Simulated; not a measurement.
**Au2S (model cell, started as antifluorite): a soft mode frozen in**

Which phase does Au2S (model cell, started as antifluorite) fall into along its unstable mode, and how much energy does it gain?

Program: an electronic-structure code. Level of theory: DFT PBE, scalar-relativistic, plane waves, PAW. Results are calculated unless marked as measured.

The structure was built from a prototype and need not be the compound's stable phase.

### 1. Set-up

It takes space group Fm-3m (No. 225, cubic). Conventional cell: a = 6.217 Å, b = 6.217 Å, c = 6.217 Å, α = 90.00°, β = 90.00°, γ = 90.00°. Nearest to S lie 8 Au at 2.69 Å. Nearest to Au lie 4 S at 2.69 Å. Farther neighbours and most contacts between anions are not listed.

As a file:

```cif
data_structure
_symmetry_space_group_name_H-M 'P 1'
_symmetry_Int_Tables_number 1
_cell_length_a 4.3961
_cell_length_b 4.3961
_cell_length_c 4.3961
_cell_angle_alpha 60.000
_cell_angle_beta 60.000
_cell_angle_gamma 60.000
_cell_volume 60.07
loop_
_atom_site_label
_atom_site_type_symbol
_atom_site_fract_x
_atom_site_fract_y
_atom_site_fract_z
_atom_site_occupancy
S1 S 0.00000 0.00000 0.00000 1
Au2 Au 0.25000 0.25000 0.25000 1
Au3 Au 0.75000 0.75000 0.75000 1
```

### 2. Response at finite wavevector

The cell comes from relaxations at this level that are not shown. Stability and thermal properties need the whole zone. Linear response on a 4×4×4 q mesh gives force constants as far as a supercell of that size would.

Input file input.yaml:

```yaml
crystal:
  lattice:
    - [0.0, 3.1084805263, 3.1084805263]
    - [3.1084805263, 0.0, 3.1084805263]
    - [3.1084805263, 3.1084805263, 0.0]
  atoms:
    - { symbol: S, position: [0.0, 0.0, 0.0] }
    - { symbol: Au, position: [0.25, 0.25, 0.25] }
    - { symbol: Au, position: [0.75, 0.75, 0.75] }
kpoints:
  mp_grid: { grid: [12, 12, 12] }
hamiltonian:
  xc: pbe
scf:
  occupations: { method: methfessel_paxton, width: 0.15 }
output:
  eigenvalues: true
phonons:
  method: dfpt
  qmesh: [4, 4, 4]
  temperatures: { t_max: 1000, t_step: 50 }
  qpath:
    path:
      - [[0.0, 0.0, 0.0], [0.5, 0.0, 0.5], [0.625, 0.25, 0.625]]
      - [[0.375, 0.375, 0.75], [0.0, 0.0, 0.0], [0.5, 0.5, 0.5], [0.5, 0.25, 0.75], [0.5, 0.0, 0.5]]
    npoints: 10
```

Command:

```
> dft run input.yaml --threads 4 --pin off --max-ram 7168MiB --backend cpu --events-out ev --progress --plain --runs-dir out
```

Numbers of over 12 decimals in the logs are rounded to 6 here.

The program printed:

```text
Warning: phonons: the dynamical matrix that this run interpolates holds no multipole term above the dipole-dipole one, and a site of this crystal is no centre of inversion, so its interpolated transverse optical and acoustic branches and sound speeds can stay off near Gamma, and the density of states and the thermodynamics with them. What a run solves at a wave vector of phonons.qpoints, Gamma apart, where the deck admits one, is free of this, and under fd what a larger phonons.supercell samples
Engine: dft, aarch64-unknown-linux-gnu
Pseudopotentials: kind: paw
Pseudopotential: S, paw, valence charge 6, recommended cutoff 420 eV (normal), S.paw
Pseudopotential: Au, paw, valence charge 19, recommended cutoff 420 eV (normal), Au.paw
Functional definition: PBE
  parameter kappa = 0.804
  parameter beta = 0.066725
  exchange = pbe_x(kappa = kappa, mu = beta*pi^2/3)
  correlation = pbe_c(beta = beta)
Crystal: 3 atoms, lattice volume = 60.072 Å³
Basis set: ecut = 420 eV, 1211 PW (Γ), exchange–correlation on 60×60×60 points (8 copies of the dense FFT grid, shifted against one another)
Bands: 27, of which v1, the nominal top of the filled ones, is band 22 counted from 1 (21 counted from 0)
Symmetry: 48 space group operations
k-points: 72 of 1728
Non-local potential: S, projectors of the file, l = 0: 2, l = 1: 2, l = 2: 2
Non-local potential: Au, projectors of the file, l = 0: 3, l = 1: 2, l = 2: 2, l = 3: 1
PAW form: soft (Blöchl's): semilocal exchange-correlation on the pseudo side does not see the compensation charge
PAW one-centre angular grid: S, 110 points (default); XC on 64 Gauss nodes
PAW one-centre angular grid: Au, 590 points (default); XC on 64 Gauss nodes
Initial density: superposition of atomic densities (neutral atoms: chi_scale 0, normalization atom), corrected by the library's trained network
Initial wavefunctions: pseudopotential atomic-orbital guess
Functional: x = pbe(κ = 0.804, μ = 0.219515), c = pbe(β = 0.066725)
SCF iter   1: F=—  HF=-27199.456995 eV  |F-HF|=—  |Δ(HF+E_count)|=         —  Δρ=2.83e-3  dr2=8.88e-3  ethr=1.77e-3  ⟨swp⟩=5.1  Hψ=7935  notcnv=0
preconditioner: auto → LDOS  [metal: Δε(μ)=0.051 eV  Ē_g=8.830 eV  σ=0.150 eV  W_gap=0.29  n_scr=14 (ndim 8)  ℏωp=25.4 eV  f_vac=0.047  D(μ)=1.46/eV (n_scr^D=14)  β→1.0]
SCF iter   2: F=—  HF=-27199.456300 eV  |F-HF|=—  |Δ(HF+E_count)|=   6.95e-4  S|Δr|=    0.00e0  Δρ=7.71e-4  dr2=6.28e-4  ethr=2.02e-5  ⟨swp⟩=2.0  Hψ=2994  notcnv=0
SCF iter   3: F=—  HF=-27199.456202 eV  |F-HF|=—  |Δ(HF+E_count)|=   9.86e-5  S|Δr|=    0.00e0  Δρ=2.34e-4  dr2=3.09e-5  ethr=1.43e-6  ⟨swp⟩=2.0  Hψ=2866  notcnv=0
SCF iter   4: F=—  HF=-27199.456184 eV  |F-HF|=—  |Δ(HF+E_count)|=   1.76e-5  S|Δr|=    0.00e0  Δρ=7.59e-5  dr2=3.05e-6  ethr=7.01e-8  ⟨swp⟩=2.1  Hψ=3325  notcnv=0
SCF iter   5: F=—  HF=-27199.456200 eV  |F-HF|=—  |Δ(HF+E_count)|=   1.54e-5  S|Δr|=    0.00e0  Δρ=1.57e-5  dr2=1.25e-7  ethr=6.93e-9  ⟨swp⟩=2.2  Hψ=2908  notcnv=0
SCF iter   6: F=—  HF=-27199.456200 eV  |F-HF|=—  |Δ(HF+E_count)|=   1.02e-8  S|Δr|=    0.00e0  Δρ=1.45e-6  dr2=1.02e-9  ethr=2.84e-10  ⟨swp⟩=2.2  Hψ=3098  notcnv=0
SCF iter   7: F=—  HF=-27199.456200 eV  |F-HF|=—  |Δ(HF+E_count)|=  3.86e-10  S|Δr|=    0.00e0  Δρ=2.64e-7  dr2=1.22e-11  ethr=2.31e-12  ⟨swp⟩=2.1  Hψ=3477  notcnv=0
SCF iter   8: F=-27199.456200 eV  HF=-27199.456200 eV  |F-HF|=7.28e-12  |Δ(HF+E_count)|=  3.64e-11  S|Δr|=    0.00e0  Δρ=6.32e-8  dr2=5.65e-13  ethr=1.00e-12  ⟨swp⟩=7.3  Hψ=9015  notcnv=0
SCF 1 converged in 8 iterations: F = -27199.456200 eV  dr2 = 5.65e-13
  greatest PAW one-centre occupation: 1.000 electrons in one spin orbital (limit 2), on the Au atom at site 2 (counted from 0), in its partial waves of l = 0
Initial density: read from a saved state, or passed on in memory by an earlier SCF of this step, an earlier step, the calling program or the single point that the run made first
iter 1 solved again at ethr=4.00e-8 eV; its pass at ethr=3.10e-3 eV (dr2=1.76e-5 eV) is discarded
SCF iter   1: F=—  HF=-27199.456200 eV  |F-HF|=—  |Δ(HF+E_count)|=         —  Δρ=3.67e-7  dr2=9.04e-11  ethr=4.00e-8  ⟨swp⟩=3.8  Hψ=12785  notcnv=0
eigensolver tolerance schedule: the retry pair's looser diagonalisation over-reported the residual by 194812.25 of it (diagonalisation noise at an unbounded share of the residual, at the tolerance the schedule requests for it); recorded, not acted on — ethr = c·dr2/N_el stays at c = 1.0e-1
preconditioner: auto → LDOS  [metal: Δε(μ)=0.052 eV  Ē_g=8.811 eV  σ=0.150 eV  W_gap=0.29  n_scr=14 (ndim 8)  ℏωp=25.4 eV  f_vac=0.047  D(μ)=1.48/eV (n_scr^D=14)  β→1.0]
SCF iter   2: F=—  HF=-27199.456200 eV  |F-HF|=—  |Δ(HF+E_count)|=   5.04e-7  S|Δr|=    0.00e0  Δρ=3.58e-7  dr2=9.88e-11  ethr=1.00e-12  ⟨swp⟩=4.2  Hψ=5631  notcnv=0
SCF iter   3: F=—  HF=-27199.456200 eV  |F-HF|=—  |Δ(HF+E_count)|=  7.28e-12  S|Δr|=    0.00e0  Δρ=1.81e-7  dr2=1.89e-11  ethr=1.00e-12  ⟨swp⟩=1.0  Hψ=1944  notcnv=0
SCF iter   4: F=—  HF=-27199.456200 eV  |F-HF|=—  |Δ(HF+E_count)|=  1.46e-11  S|Δr|=    0.00e0  Δρ=1.36e-7  dr2=1.29e-11  ethr=1.00e-12  ⟨swp⟩=2.8  Hψ=4643  notcnv=0
SCF iter   5: F=-27199.456200 eV  HF=-27199.456200 eV  |F-HF|=3.64e-12  |Δ(HF+E_count)|=  7.28e-12  S|Δr|=    0.00e0  Δρ=5.69e-8  dr2=2.23e-12  ethr=1.00e-12  ⟨swp⟩=2.0  Hψ=3802  notcnv=0
SCF 2 converged in 5 iterations: F = -27199.456200 eV  dr2 = 2.23e-12
phonons: the bands overlap, so this run is a metal and interpolates without the dipole-dipole term. If the crystal is really an insulator or semiconductor, its LO-TO splitting is missing
NSCF: frozen V_eff on 72 k-points
NSCF: frozen V_eff on 163 k-points
DFPT response loops at q = (0, 0, 0) (fractional): preconditioner auto → Kerker (q_TF=auto, 2.590 Å⁻¹) (partly filled bands, converged f_vac=0.047); β = 1.00, the filter's whole step (`scf.mixing.beta` (0.50) is not read by the response loops under this deck's `scf.mixing.preconditioner`; to damp them name `kerker` or `kerker_dos`, under which they read `scf.mixing.beta`, and type it under 1.00, their step now; both keys bind the ground state too); Broyden in place of MSR1
NSCF: frozen V_eff on 1872 k-points
DFPT response loops at q = (0, 0, 0.25) (fractional): mixed as the last ones told, above
NSCF: frozen V_eff on 952 k-points
DFPT response loops at q = (0, 0, -0.5) (fractional): mixed as the last ones told, above
NSCF: frozen V_eff on 1020 k-points
DFPT response loops at q = (0, 0.25, 0.25) (fractional): mixed as the last ones told, above
NSCF: frozen V_eff on 3456 k-points
DFPT response loops at q = (0, 0.25, -0.5) (fractional): mixed as the last ones told, above
phonons.qmesh, q = [0.0000, 0.2500, -0.5000]: its response loops start from zero, take more passes and end by a threshold: the memory limit or budget leaves too little room for the subspace of the ground state's own states beside the solves, or none could be made (phonons.method)
NSCF: frozen V_eff on 1872 k-points
DFPT response loops at q = (0, 0.25, -0.25) (fractional): mixed as the last ones told, above
NSCF: frozen V_eff on 560 k-points
DFPT response loops at q = (0, -0.5, -0.5) (fractional): mixed as the last ones told, above
NSCF: frozen V_eff on 1020 k-points
DFPT response loops at q = (0.25, -0.5, -0.25) (fractional): mixed as the last ones told, above
SCF converged after 8 iterations
Stability not checked: this state was not tested for a lower state beside it, because cold or Methfessel-Paxton smearing, or corrected tetrahedra, fill the levels in a way that the test cannot read (fill_not_monotonic; see scf.lower_state_search)
Free energy (F): -27199.456200 eV
Harris-Foulkes:  -27199.456200 eV  (|F-HF|=7.28e-12)
Internal energy: -27199.456257 eV  (E = F + TS)
E sigma→0 (E₀):  -27199.456214 eV
Entropy (-TS):   0.000058 eV (0.019 meV/atom)
Fermi energy:    13.312241 eV
--- Per-component energies (eV) ---
  E_band       = -632.325622
  E_kinetic    = 1314.839739
  E_local      = -4776.132280  (includes V_loc(G=0)·N_el)
  E_nonlocal   = 180.197255
  E_hartree    = 2006.976543
  E_xc         = -550.374033
  E_vxc        = -634.172336  (∫ρ·V_xc dr)
  E_paw        = -20015.546172  (= ΣΔE_a)
  E_vpaw       = -731.013990  (= ΣTr[D̂ρ^β])
  E_aug_tail   = 0.002872  (compensation charges beyond the density's cutoff)
  E_ewald      = -5359.420182
  E_smearing   = 0.000058  (= −TS)
  E_closure    = 0.000000  (closes the sum)
  Σ components = -27199.456200   (vs F -27199.456200, Δ=0.00e0)
--- Band table (eV; the first three rows and the last of 72) ---
  k-point 0: bands = [... 18 lower, 11.4698, 11.4698, 13.4662, 13.4662, 13.4662, 17.1888, 17.1888, 17.1888, ... 1 higher]
  k-point 1: bands = [... 18 lower, 11.3793, 11.3793, 13.3896, 13.4249, 13.4249, 16.5036, 17.3646, 17.3646, ... 1 higher]
  k-point 2: bands = [... 18 lower, 11.1325, 11.1325, 13.0523, 13.3386, 13.3386, 15.8930, 17.8082, 17.8082, ... 1 higher]
  k-point 71: bands = [... 18 lower, 10.2162, 10.3989, 11.7143, 11.7143, 16.3682, 16.3682, 17.5761, 18.0486, ... 1 higher]
--- Phonons (Γ-DFPT): 2 representative perturbations + reference (Σ response iterations 6) ---
  ASR residual: 3.703e-5 → 0.000e0 eV/Å²; symmetrization residual: 3.573e-6 eV/Å²
  ASR residual per site (eV/Å²): 1.73e-5 3.70e-5 3.70e-5
  Γ frequencies (cm⁻¹): -223.55 -223.55 -223.55 0.00 0.00 0.00 24.29 24.29 24.29
--- Phonons (arbitrary-q DFPT): 8 irreducible q on the 4×4×4 mesh ---
  q = [0.0000, 0.0000, 0.0000] (star 1, of the zone-centre solve; hermiticity 1.31e-6, symmetrization 9.08e-13): -223.55 -223.55 -223.55 -0.00 -0.00 0.00 24.29 24.29 24.29
  q = [0.0000, 0.0000, 0.2500] (star 8, 2 solved perturbations on 936 of 1728 k-point pairs; hermiticity 2.78e-6, symmetrization 4.73e-12): -153.73 -153.73 -48.36 -21.10 -21.10 33.86 35.11 35.11 112.77
  q = [0.0000, 0.0000, -0.5000] (star 4, 2 solved perturbations on 476 of 1728 k-point pairs; hermiticity 8.90e-6, symmetrization 1.51e-12): -113.08 -113.08 -50.99 -26.65 -26.65 28.42 28.42 57.87 186.44
  q = [0.0000, 0.2500, 0.2500] (star 6, 4 solved perturbations in 1608 linear systems a pass and spin channel, the states on 510 of 1728 k-point pairs; hermiticity 1.53e-5, symmetrization 2.07e-12): -97.04 -97.04 -23.97 -23.97 -11.21 23.42 59.87 59.87 106.15
  q = [0.0000, 0.2500, -0.5000] (star 24, 4 solved perturbations in 5328 linear systems a pass and spin channel, the states on 1728 of 1728 k-point pairs; hermiticity 3.70e-6, symmetrization 1.40e-13): -46.17 -45.17 -25.71 -6.98 9.33 58.32 85.07 128.91 175.44
  q = [0.0000, 0.2500, -0.2500] (star 12, 4 solved perturbations in 2892 linear systems a pass and spin channel, the states on 936 of 1728 k-point pairs; hermiticity 8.98e-6, symmetrization 3.86e-12): -44.18 -39.70 -25.24 -18.46 -11.25 28.31 53.60 123.37 156.63
  q = [0.0000, -0.5000, -0.5000] (star 3, 4 solved perturbations in 886 linear systems a pass and spin channel, the states on 280 of 1728 k-point pairs; hermiticity 6.05e-6, symmetrization 6.29e-13): -52.47 -52.47 -38.28 15.28 15.28 66.02 116.67 116.67 194.87
  q = [0.2500, -0.5000, -0.2500] (star 6, 4 solved perturbations in 1544 linear systems a pass and spin channel, the states on 510 of 1728 k-point pairs; hermiticity 6.68e-6, symmetrization 4.56e-13): -43.46 -37.46 -21.16 -21.16 25.33 61.96 151.80 163.12 163.12
  sum rule: each row above includes the acoustic sum rule's correction from the zone centre's row sums; it moved no ω² by more than (0.38 cm⁻¹)²
  mesh force constants: q→R imaginary residual 1.21e-17; ASR residual 3.703e-5 → 0.000e0 eV/Å²; symmetrization residual 5.551e-16 eV/Å²
  interpolated dispersion: 62 rows × 9 modes
  density of states and harmonic sums: on the 20×20×20 q-mesh, interpolated from the force constants of a 4×4×4 supercell (no non-analytic term)
  largest difference from the sums on the solved wave vectors: F 3.51e-2 eV, S 4.77e-5 and C_V 1.42e-5 eV/K
  zero-point energy: 0.024165 eV/cell   skipped modes (ω ≤ 0): 1117, of them read as no rigid motion or as one in doubt: 1114 (4.307e0 modes/cell left out, lowest -223.55 cm⁻¹)   left out of the sums: 4.79e-1 of the cell's modes: C_V's classical limit lies that fraction below 3 k_B per atom; for a crystal, a wire or a layer, F and S can be off by more, and a phonons.interpolated_qmesh denser along its periods is the remedy for the sampling
```

It took 15 min on 4 threads of Arm Neoverse V1, shared host; peak memory 4.5 GiB.

This step gave:

| Item | Value |
| --- | --- |
| volume per atom | 20.02 Å³ |
| gap on the k-mesh | 0 eV |
| sum-rule residual before enforcement | 3.70e-5 eV/Å² |
| lowest frequency on the path | -223.5 cm⁻¹ |
| point group | m-3m |
| highest frequency on the path or at a solved wavevector | 194.9 cm⁻¹ |
| highest optical mode at the zone centre (no LO-TO term) | 24.29 cm⁻¹ |
| lowest optical zone-centre mode | -223.6 cm⁻¹ |
| lowest mode on the q mesh (acoustic modes at Γ apart) | -223.6 cm⁻¹ |

Frequencies (cm⁻¹) solved at each irreducible wavevector; negative means imaginary. Frequencies by wavevector, by row:

```tsv
q in reciprocal lattice units	star	mode 1	mode 2	mode 3	mode 4	mode 5	mode 6	mode 7	mode 8	mode 9
0 0 0	1	-223.6	-223.6	-223.6	0	0	0	24.3	24.3	24.3
0 0 0.25	8	-153.7	-153.7	-48.4	-21.1	-21.1	33.9	35.1	35.1	112.8
0 0 -0.5	4	-113.1	-113.1	-51	-26.6	-26.6	28.4	28.4	57.9	186.4
0 0.25 0.25	6	-97	-97	-24	-24	-11.2	23.4	59.9	59.9	106.2
0 0.25 -0.5	24	-46.2	-45.2	-25.7	-7	9.3	58.3	85.1	128.9	175.4
0 0.25 -0.25	12	-44.2	-39.7	-25.2	-18.5	-11.2	28.3	53.6	123.4	156.6
0 -0.5 -0.5	3	-52.5	-52.5	-38.3	15.3	15.3	66	116.7	116.7	194.9
0.25 -0.5 -0.25	6	-43.5	-37.5	-21.2	-21.2	25.3	62	151.8	163.1	163.1
```

Interpolated from a 4×4×4 q mesh. Phonon branches along the path, in cm⁻¹:

```tsv
point	branch 1	branch 2	branch 3	branch 4	branch 5	branch 6	branch 7	branch 8	branch 9
Γ	-224	-224	-224	0	0	0	24	24	24
halfway	-97	-97	-24	-24	-11	23	60	60	106
X	-52	-52	-38	15	15	66	117	117	195
halfway	-49	-44	-40	14	18	64	116	133	191
U	-43	-43	-36	7	22	62	111	160	179
jump to K	-43	-43	-36	7	22	62	111	160	179
halfway	-118	-76	-27	-23	-20	29	41	68	123
Γ	-224	-224	-224	0	0	0	24	24	24
halfway	-154	-154	-48	-21	-21	34	35	35	113
L	-113	-113	-51	-27	-27	28	28	58	186
halfway	-48	-42	-22	-14	19	58	76	111	181
W	-44	-38	-21	-21	25	62	152	163	163
halfway	-44	-41	-39	3	22	64	131	135	187
X	-52	-52	-38	15	15	66	117	117	195
```

The phonon branches as a text plot (rows in cm⁻¹):

```
    186 |         *********                    *********    *****
    169 |        *         ****               *         ****
    151 |       *       *** *  *             *          *****
    134 |              *     **                        *     **
    116 |         *********     *           *         * *      **
     99 |      * *         *   *                       *
     82 |       *           *    *                   **
     64 |    *** ************   * **       *    *****************
     47 |   *** *            ********     *  ***    **
     29 |****  *         ****************************  *******
     12 | *  **     *******         **  **            *       ***
     -6 |***   *  **       **       ******           ***    **
    -23 |   ******           *******      *******************
    -40 |        ***************            ****     ************
    -58 |       *   ****         *              ******         **
    -75 |                      **                   *
    -93 |    ***                           *       *
   -110 |                       *              ****
   -128 |    **                  ***         **
   -145 |   *                    *        * *
   -162 |                         **
   -180 |   *                     ***      *
   -197 |  *                        *    **
   -215 |**                          *****
         Γ           X  U|K            Γ         L        W     X
```

Symmetry leaves 8 wavevectors to solve. The lowest mode among them, the acoustic zeros apart, lies at Γ and is imaginary, 223.6i cm⁻¹, so the energy falls along it.

### 3. The mode frozen in, largest atomic shift 0 Å

The mode followed lies at Γ with frequency 223.5i cm⁻¹ and is 3-fold degenerate, the softest among the wavevectors solved. At small amplitude the distorted cell has space group no. 160 by a symmetry search on the positions. The undistorted cell that holds it gives the zero of energy on the same k mesh.

input.yaml, the sections that differ from step 2:

```yaml
output:
  forces: true
  stress: true
  eigenvalues: true
# crystal, kpoints, hamiltonian, scf: as in step 2
# phonons: removed
```

The program printed:

```text
[...]
Crystal: 3 atoms, lattice volume = 60.072 Å³
Basis set: ecut = 420 eV, 1211 PW (Γ), exchange–correlation on 60×60×60 points (8 copies of the dense FFT grid, shifted against one another)
Bands: 27, of which v1, the nominal top of the filled ones, is band 22 counted from 1 (21 counted from 0)
Symmetry: 48 space group operations
[...]
k-points: 72 of 1728
[...]
k-point 0: bands = [... 18 lower, 11.4699, 11.4699, 13.4662, 13.4662, 13.4662, 17.1888, 17.1888, 17.1888, ... 1 higher]
  k-point 1: bands = [... 18 lower, 11.3793, 11.3793, 13.3896, 13.4249, 13.4249, 16.5036, 17.3646, 17.3646, ... 1 higher]
  k-point 2: bands = [... 18 lower, 11.1325, 11.1325, 13.0523, 13.3386, 13.3386, 15.8930, 17.8082, 17.8082, ... 1 higher]
  k-point 71: bands = [... 18 lower, 10.2163, 10.3989, 11.7143, 11.7143, 16.3682, 16.3682, 17.5761, 18.0486, ... 1 higher]
[key lines of the parts left out:]
SCF converged after 6 iterations
Free energy (F): -27199.456200 eV
Fermi energy:    13.312254 eV
P = ⅓ Tr σ = 0.0073 GPa (0.073 kbar)
```

The job ended after 1.3 s (4 threads; peak memory 0.39 GiB; 4.7 s of CPU time).

This step gave:

* pressure: 0.007328 GPa
* energy from the undistorted cell: 0 meV/atom

The run ends at a pressure of 0.01 GPa.

### 4. The mode frozen in, largest atomic shift 0.32 Å

The atoms are moved along the unstable eigenvector, the largest shift by 0.32 Å, with the cell fixed.

input.yaml, the sections that differ from step 3:

```yaml
crystal:
  lattice:
    - [0.0, 3.1084805263, 3.1084805263]
    - [3.1084805263, 0.0, 3.1084805263]
    - [3.1084805263, 3.1084805263, 0.0]
  atoms:
    - { symbol: S, position: [-0.089152281, 0.029717427, 0.029717427] }
    - { symbol: Au, position: [0.2572556021, 0.247581466, 0.247581466] }
    - { symbol: Au, position: [0.7572556021, 0.747581466, 0.747581466] }
# kpoints, hamiltonian, scf, output: as in step 3
```

The program printed:

```text
[...]
Crystal: 3 atoms, lattice volume = 60.072 Å³
Basis set: ecut = 420 eV, 1211 PW (Γ), exchange–correlation on 60×60×60 points (8 copies of the dense FFT grid, shifted against one another)
Bands: 27, of which v1, the nominal top of the filled ones, is band 22 counted from 1 (21 counted from 0)
Symmetry: 6 space group operations
[...]
k-points: 189 of 1728 (time reversal used)
[...]
k-point 0: bands = [... 18 lower, 11.3800, 11.3800, 13.3299, 13.4891, 13.4891, 17.3367, 17.3367, 17.8380, ... 1 higher]
  k-point 1: bands = [... 18 lower, 11.2861, 11.2884, 13.1211, 13.4495, 13.6166, 16.6805, 17.5082, 17.9331, ... 1 higher]
  k-point 2: bands = [... 18 lower, 11.0420, 11.0435, 12.6999, 13.3616, 13.7218, 16.0817, 17.9444, 18.2284, ... 1 higher]
  k-point 188: bands = [... 18 lower, 9.8300, 10.3296, 12.5244, 13.1967, 13.1967, 17.5980, 18.8948, 18.8948, ... 1 higher]
[key lines of the parts left out:]
SCF converged after 7 iterations
Free energy (F): -27199.602195 eV
Fermi energy:    13.382507 eV
P = ⅓ Tr σ = 2.2079 GPa (22.079 kbar)
```

Run time: 5.8 s. Hardware: 4 threads; peak memory 0.56 GiB.

This step gave:

- pressure: 2.208 GPa
- energy from the undistorted cell: -48.67 meV/atom

The energy, extrapolated to zero smearing, is -48.67 meV/atom against the undistorted cell.

The run ends at a pressure of 2.21 GPa, with forces up to 0.49 eV/Å.

(Continued in part 2 of 2.)

[Logs are printed without paths, hosts, clocks, repeated set-up lines and the standing remarks that a program may print on its own settings, such as how far it seeks lower states.]

[Hosts, paths, dates, database ids (printed as entryN), source tags and the programs' standing remarks are cut or masked in the printed files.]
